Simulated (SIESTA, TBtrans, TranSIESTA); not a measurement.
# C4 chain between two Cr chains: electron transport, part 3 of 6

Aim: the magnetoresistance of C4 chain between two Cr chains. The current runs along the third cell vector; the first and last atoms are layers of the leads.

SIESTA 5.4.2, TranSIESTA 5.4.2 and TBtrans 5.4.2; PBE, numerical atomic orbitals (SZP), PseudoDojo norm-conserving files converted to PSML; Green functions with half-infinite leads (the session's first sound run).

So far. Step 2 (One principal layer of the lead): SIESTA lists orbital radii in bohr. The longest on the lead's atoms, 7.52 bohr, is 3.98 Å, so two such orbitals overlap up to 7.96 Å; the nearest atoms of layers two apart are 12.00 Å apart. The projectors of the pseudopotentials let the Hamiltonian reach a little farther than the overlap. Step 3 (The junction at zero bias, case parallel): The open region is not held to a fixed charge; it ends 0.043 electron over neutrality, which can shift levels.

### 4. T(E) at 0 V, case parallel

This step: PBE, numerical atomic orbitals (SZP), PseudoDojo norm-conserving files converted to PSML; open system by non-equilibrium Green functions (TBtrans 5.4.2).

With the Hamiltonian fixed, the transmission follows on an energy grid along the real axis; no further self-consistency is needed.

Input file TBT.fdf:

```
TS.Voltage 0 eV
%block TBT.k
  1 0 0 0.0
  0 1 0 0.0
  0 0 1 0.0
%endblock TBT.k
%block TBT.Contour.line
  from -2.0125 eV to 2.0125 eV
  delta 0.025 eV
  method mid-rule
%endblock TBT.Contour.line
TBT.T.Bulk true
TBT.DOS.Gf true
TBT.T.Eig 3
TBT.Elecs.Eta 0.0001 eV
TBT.DOS.A true
TBT.Current.Orb true
%include DEV.fdf
```

Launch:

```sh
> OMP_NUM_THREADS=1 mpirun -n 4 tbtrans TBT.fdf > parallel.tbt0.out
```

The log of the run:

```text
[set-up: chosen lines alone; mixer, timer, moment and ruler lines and repeats of a warning are left out throughout]
                           *  WELCOME TO TBtrans  *
reinit: Reading from file TBT.fdf
reinit: System Label: DEV
tbt: Number of transport k-points = 1
tbt: Electronic temperature (reference)             =  300.0000 K
tbt: No applied bias
tbt:           >> Electrodes <<
tbt: >> Left
tbt:   Chemical shift                               =    0.000000 eV
tbt:   Electronic temperature                       =  300.000000 K
tbt:   Electrode self-energy imaginary Eta          =  0.1000E-03 eV
tbt: >> Right
tbt:   Chemical shift                               =    0.000000 eV
tbt:   Electronic temperature                       =  300.000000 K
tbt:   Electrode self-energy imaginary Eta          =  0.1000E-03 eV
ts:              >> TBtrans contour <<
 Left principal cell is perfect!
 Right principal cell is perfect!
Region (8): [A]-device
  [ 5 -- 12 ]
  [ 1 -- 4 ]
  [ 5 -- 8 ]
  [ 13 -- 16 ]
  [ 9 -- 12 ]
Region (3): [TRI] device region
tbt: [memory] sum of electrode and sparse: 702.758 kB
tbt: Estimated file size of DEV.TBT_UP.nc: 3.596 MB
[...]
Currents (ensure entire Fermi function window):
Left -> Right, V [V] / I [A]:  0.00000     V /  0.00000     A
Left -> Right, V [V] / P [W]:  0.00000     V /  0.00000     W
[...]
tbt: Estimated file size of DEV.TBT_DN.nc: 3.596 MB
[...]
Currents (ensure entire Fermi function window):
Left -> Right, V [V] / I [A]:  0.00000     V /  0.00000     A
Left -> Right, V [V] / P [W]:  0.00000     V /  0.00000     W
```

It took 2.2 s on 4 MPI ranks of Arm Neoverse V1, shared host; peak memory 0.19 GiB.

Numbers from this step:

* transmission of spin up: 1.970
* transmission of spin down: 9.36e-5
* open channels, spin up: 2.998
* open channels, spin down: 0.9997
* conductance: 0.9853 G₀
* thermopower: 0.2537 μV/K

Each spin. The transmission by energy, zero at the Fermi level:

| energy (eV) | up | down |
| --- | --- | --- |
| -2.000 | 1.89 | 2.1e-5 |
| -1.800 | 1.90 | 5.5e-5 |
| -1.600 | 1.90 | 7.0e-5 |
| -1.400 | 1.91 | 7.7e-5 |
| -1.200 | 1.93 | 8.1e-5 |
| -1.000 | 1.95 | 8.3e-5 |
| -0.800 | 1.97 | 8.5e-5 |
| -0.600 | 1.98 | 8.8e-5 |
| -0.400 | 1.98 | 9.0e-5 |
| -0.200 | 1.98 | 9.2e-5 |
| 0.000 | 1.97 | 9.4e-5 |
| 0.200 | 2.00 | 9.4e-5 |
| 0.400 | 8.1e-4 | 9.3e-5 |
| 0.600 | 6.8e-4 | 8.9e-5 |
| 0.800 | 5.9e-4 | 0.00207 |
| 1.000 | 0.343 | 1.60 |
| 1.200 | 0.566 | 1.68 |
| 1.400 | 0.730 | 1.77 |
| 1.600 | 0.909 | 1.89 |
| 1.800 | 1.12 | 1.99 |
| 2.000 | 1.35 | 1.97 |

Mulliken DOS an atom, spin up over height of the atomic layer and energy from the Fermi level.

Values in states/eV, 22 rows by 8 columns, each cell a mean:
```
0.54 0.40 0.12 0.08 0.08 0.12 0.40 0.54
0.53 0.38 0.11 0.07 0.07 0.11 0.38 0.53
0.50 0.34 0.10 0.07 0.07 0.10 0.34 0.50
0.47 0.31 0.09 0.06 0.06 0.09 0.31 0.47
0.42 0.28 0.08 0.05 0.05 0.08 0.28 0.42
0.36 0.24 0.06 0.04 0.04 0.06 0.24 0.36
0.13 0.12 0.03 0.01 0.01 0.03 0.12 0.13
0.09 0.10 0.02 0.00 0.00 0.02 0.10 0.09
0.09 0.11 0.03 0.00 0.00 0.03 0.11 0.09
0.22 0.23 0.05 0.03 0.03 0.05 0.23 0.22
0.92 0.84 0.16 0.20 0.20 0.16 0.84 0.92
0.74 0.74 0.15 0.14 0.14 0.15 0.74 0.74
1.56 1.47 0.18 0.13 0.13 0.18 1.47 1.56
1.02 1.19 0.15 0.12 0.12 0.15 1.19 1.02
0.70 1.04 0.14 0.12 0.12 0.14 1.04 0.70
3.00 3.66 0.14 0.12 0.12 0.14 3.66 3.00
0.93 4.17 0.14 0.12 0.12 0.14 4.17 0.93
3.66 3.77 0.14 0.12 0.12 0.14 3.77 3.66
3.61 1.58 0.14 0.12 0.12 0.14 1.58 3.61
1.16 0.82 0.14 0.12 0.12 0.14 0.82 1.16
1.34 0.77 0.15 0.12 0.12 0.15 0.77 1.34
1.41 0.71 0.15 0.12 0.12 0.15 0.71 1.41
```
Columns: height of the atomic layer (Å) from 10.8 to 22.9 (not evenly spaced); rows upwards: energy from the Fermi level (eV) from -2 to 2.

Mulliken DOS an atom, spin down over height of the atomic layer and energy from the Fermi level.

log10 of the mean of each cell in states/eV. Values, 12 rows by 8 columns:
```
 0.0  0.0 -1.0 -1.0 -1.0 -1.0  0.0  0.0
 0.1  0.0 -1.0 -1.0 -1.0 -1.0  0.0  0.1
 0.2 -0.1 -0.9 -1.0 -1.0 -0.9 -0.1  0.2
-0.1 -0.4 -1.1 -1.2 -1.2 -1.1 -0.4 -0.1
-0.9 -1.0 -2.0 -3.1 -3.1 -2.0 -1.0 -0.9
-0.9 -1.1 -2.0 -3.3 -3.3 -2.0 -1.1 -0.9
-0.9 -1.1 -2.0 -3.3 -3.3 -2.0 -1.1 -0.9
-0.9 -1.2 -2.0 -3.2 -3.2 -2.0 -1.2 -0.9
-0.8 -1.2 -2.0 -3.2 -3.2 -2.0 -1.2 -0.8
-0.7 -1.2 -2.0 -3.2 -3.2 -2.0 -1.2 -0.7
-0.7 -1.3 -2.0 -3.2 -3.2 -2.0 -1.3 -0.7
-0.7 -1.4 -2.1 -3.3 -3.3 -2.1 -1.4 -0.7
```
Columns: height of the atomic layer (Å) from 10.8 to 22.9 (not evenly spaced); rows upwards: energy from the Fermi level (eV) from -2 to 2.

Each spin. Open channels of the lead against energy, zero at the Fermi level:

| energy (eV) | up | down |
| --- | --- | --- |
| -2.000 | 4.00 | 0.999 |
| -1.800 | 4.00 | 0.999 |
| -1.600 | 4.00 | 0.999 |
| -1.400 | 5.99 | 1.000 |
| -1.200 | 5.99 | 1.000 |
| -1.000 | 5.99 | 1.000 |
| -0.800 | 5.99 | 1.000 |
| -0.600 | 4.00 | 1.000 |
| -0.400 | 4.00 | 1.000 |
| -0.200 | 3.00 | 1.000 |
| 0.000 | 3.00 | 1.000 |
| 0.200 | 2.98 | 1.000 |
| 0.400 | 1.000 | 1.000 |
| 0.600 | 1.000 | 1.000 |
| 0.800 | 1.000 | 1.76 |
| 1.000 | 3.00 | 3.00 |
| 1.200 | 3.00 | 4.00 |
| 1.400 | 3.00 | 4.00 |
| 1.600 | 3.00 | 4.00 |
| 1.800 | 3.00 | 4.00 |
| 2.000 | 3.00 | 4.00 |

The density of states has structure finer than the step of the table below, so its rows give means over 0.2 eV, whole bins alone (the curve runs from -2 to 2 eV). Peaks (eV: height): up -1.23: 16.6, -0.78: 33.9, -0.25: 9.96, 0.20: 25.3; down 1.30: 5.30.

Each spin; device region. The density of states by energy, zero at the Fermi level; means over each step; values in states/eV:

| energy (eV) | up | down |
| --- | --- | --- |
| -1.8 | 4.79 | 0.498 |
| -1.6 | 4.55 | 0.525 |
| -1.4 | 9.70 | 0.516 |
| -1.2 | 15.4 | 0.497 |
| -1.0 | 10.7 | 0.476 |
| -0.8 | 14.4 | 0.457 |
| -0.6 | 4.14 | 0.442 |
| -0.4 | 5.60 | 0.431 |
| -0.2 | 5.74 | 0.425 |
| 0.0 | 3.53 | 0.425 |
| 0.2 | 5.55 | 0.431 |
| 0.4 | 0.448 | 0.443 |
| 0.6 | 0.425 | 0.478 |
| 0.8 | 0.492 | 2.11 |
| 1.0 | 1.38 | 4.26 |
| 1.2 | 1.68 | 5.19 |
| 1.4 | 1.87 | 5.24 |
| 1.6 | 2.06 | 4.98 |
| 1.8 | 2.22 | 4.67 |

The eigenchannel transmission by energy, zero at the Fermi level:

| energy (eV) | channel 1 up | channel 2 up | channel 3 up | channel 1 down | channel 2 down | channel 3 down |
| --- | --- | --- | --- | --- | --- | --- |
| -2.000 | 0.943 | 0.943 | 6.8e-4 | 2.1e-5 | 5.5e-15 | 4.5e-16 |
| -1.800 | 0.950 | 0.950 | 7.7e-4 | 5.5e-5 | 5.4e-15 | 2.4e-16 |
| -1.600 | 0.952 | 0.952 | 8.9e-4 | 7.0e-5 | 5.3e-15 | 2.1e-16 |
| -1.400 | 0.956 | 0.956 | 0.00102 | 7.7e-5 | 5.2e-15 | 2.4e-16 |
| -1.200 | 0.964 | 0.964 | 0.00116 | 8.1e-5 | 5.1e-15 | 3.4e-16 |
| -1.000 | 0.974 | 0.974 | 0.00131 | 8.3e-5 | 5.1e-15 | 5.5e-16 |
| -0.800 | 0.984 | 0.984 | 0.00155 | 8.5e-5 | 5.0e-15 | 1.1e-15 |
| -0.600 | 0.989 | 0.989 | 0.00201 | 8.8e-5 | 4.9e-15 | 2.4e-15 |
| -0.400 | 0.990 | 0.990 | 0.00341 | 9.0e-5 | 6.6e-15 | 6.6e-15 |
| -0.200 | 0.987 | 0.987 | 0.00791 | 9.2e-5 | 2.3e-14 | 2.3e-14 |
| 0.000 | 0.984 | 0.984 | 0.00172 | 9.4e-5 | 1.1e-13 | 1.1e-13 |
| 0.200 | 0.999 | 0.999 | 0.00106 | 9.4e-5 | 9.0e-13 | 9.0e-13 |
| 0.400 | 8.1e-4 | 8.5e-9 | 8.5e-9 | 9.3e-5 | 1.6e-11 | 1.6e-11 |
| 0.600 | 6.8e-4 | 2.9e-9 | 2.9e-9 | 8.9e-5 | 2.5e-9 | 2.5e-9 |
| 0.800 | 5.9e-4 | 1.5e-8 | 1.5e-8 | 9.9e-4 | 9.9e-4 | 8.0e-5 |
| 1.000 | 0.171 | 0.171 | 5.3e-4 | 0.798 | 0.798 | 6.0e-5 |
| 1.200 | 0.283 | 0.283 | 4.8e-4 | 0.840 | 0.840 | 2.1e-4 |
| 1.400 | 0.365 | 0.365 | 4.4e-4 | 0.883 | 0.883 | 3.5e-4 |
| 1.600 | 0.454 | 0.454 | 4.0e-4 | 0.945 | 0.945 | 5.1e-4 |
| 1.800 | 0.560 | 0.560 | 3.5e-4 | 0.995 | 0.995 | 6.8e-4 |
| 2.000 | 0.674 | 0.674 | 2.9e-4 | 0.984 | 0.984 | 8.6e-4 |

The conductance is 0.985 G0. The largest eigenchannels at the Fermi level pass 0.98 and 0.98. By hand: With G0 = 2e²/h = 77.48 µS, G = 0.985 × 77.48 µS = 76.3 µS, a resistance of 13.1 kΩ.

(Part 3 of 6 ends here.)

[Logs are printed without paths, hosts, clocks, repeated set-up lines and the standing remarks that a program may print on its own settings, such as how far it seeks lower states.]

[Hosts, paths, dates, database ids (printed as entryN), source tags and the programs' standing remarks are cut or masked in the printed files.]

[The hand estimate by Mott's formula is printed only where it lies within 25 % of the full integral.]
